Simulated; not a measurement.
# TiSe2 monolayer (2H): optical mode 3 A1' to A1 against strain, fitted and tested on a withheld row

System: TiSe2 monolayer (2H), 1 Ti and 2 Se in the cell. From the study “TiSe2 monolayer (2H) under uniaxial strain along a, the zigzag direction, with the width clamped”.

Method: DFT PBE, scalar-relativistic, plane waves, PAW; PAW set soft_1. Settings shared by all rows: cutoff 420 eV. The width is clamped, so the contraction across the strain that a free sheet shows is left out. These are harmonic frequencies at zero temperature: anharmonic shifts, linewidths and thermal expansion are left out. The starting cell was built on a prototype and not taken from a measurement. Only the zone centre was solved, so an instability at another wavevector cannot show here. In a sheet the LO-TO splitting vanishes at the zone centre, so no such term is missing here.

Optical modes are counted from below at rest and tracked from member to member by their patterns, and modes that stay within 0.3 cm⁻¹ of each other stand once; the cell is clamped and the atoms are relaxed.

The table, with one value held back:

```csv
strain (%),optical mode 3 A1' to A1 (cm⁻¹)
-3,212.91
-2,212.72
-1,212.39
0,211.88
1,211.15
2,?
3,208.85
4,207.34
5,205.66
```

**Question.** Choose a law, fit it, and give the withheld optical mode 3 A1' to A1 (strain = 2 %).

**Law.** A mode that keeps its pattern shifts smoothly with strain, linearly at first; a cubic holds the slope and its change. In symbols, ω = c0 + c1 x + c2 x² + c3 x³, x in %, with optical mode 3 A1' to A1 in cm⁻¹.

**Fit.** Least squares on 8 rows gives c0 = 211.868, c1 = -0.65662, c2 = -0.11038 and c3 = -0.0015261.

```csv
strain (%),computed,fit,computed − fit
-3,212.91,212.886,0.024
-2,212.72,212.752,-0.032
-1,212.39,212.416,-0.026
0,211.88,211.868,0.012
1,211.15,211.099,0.051
3,208.85,208.864,-0.014
4,207.34,207.378,-0.038
5,205.66,205.635,0.025
```

At zero strain the mode shifts by -0.657 cm⁻¹, or -0.31 %, for each percent of strain.

**Prediction.** At strain = 2 % the law predicts 210.101 cm⁻¹. The computed value is 210.14 cm⁻¹, 0.039 above the prediction (under 0.1 % of it). The row lies between fitted rows, so this is an interpolation. The miss is 1.3 times the rms residual of the fit, 0.030.

Wall times in the study that this comes from, which may hold more runs than are used here (PBE, TiSe2, 3 atoms, cutoff 420 eV), all on 4 threads of Arm Neoverse V1, shared host:

| run | k-mesh | runs | wall time |
| --- | --- | --- | --- |
| cell relaxation | 6×6×1 | 1 | 13 s |
| cell relaxation | 9×9×1 | 2 | 16 to 20 s each |
| DFPT phonons | 9×9×1 | 9 | 53 to 82 s each |
| relaxation of atoms | 9×9×1 | 8 | 25 to 30 s each |

[Logs are printed without paths, hosts, clocks, repeated set-up lines and the standing remarks that a program may print on its own settings, such as how far it seeks lower states.]

[Hosts, paths, dates, database ids (printed as entryN), source tags and the programs' standing remarks are cut or masked in the printed files.]
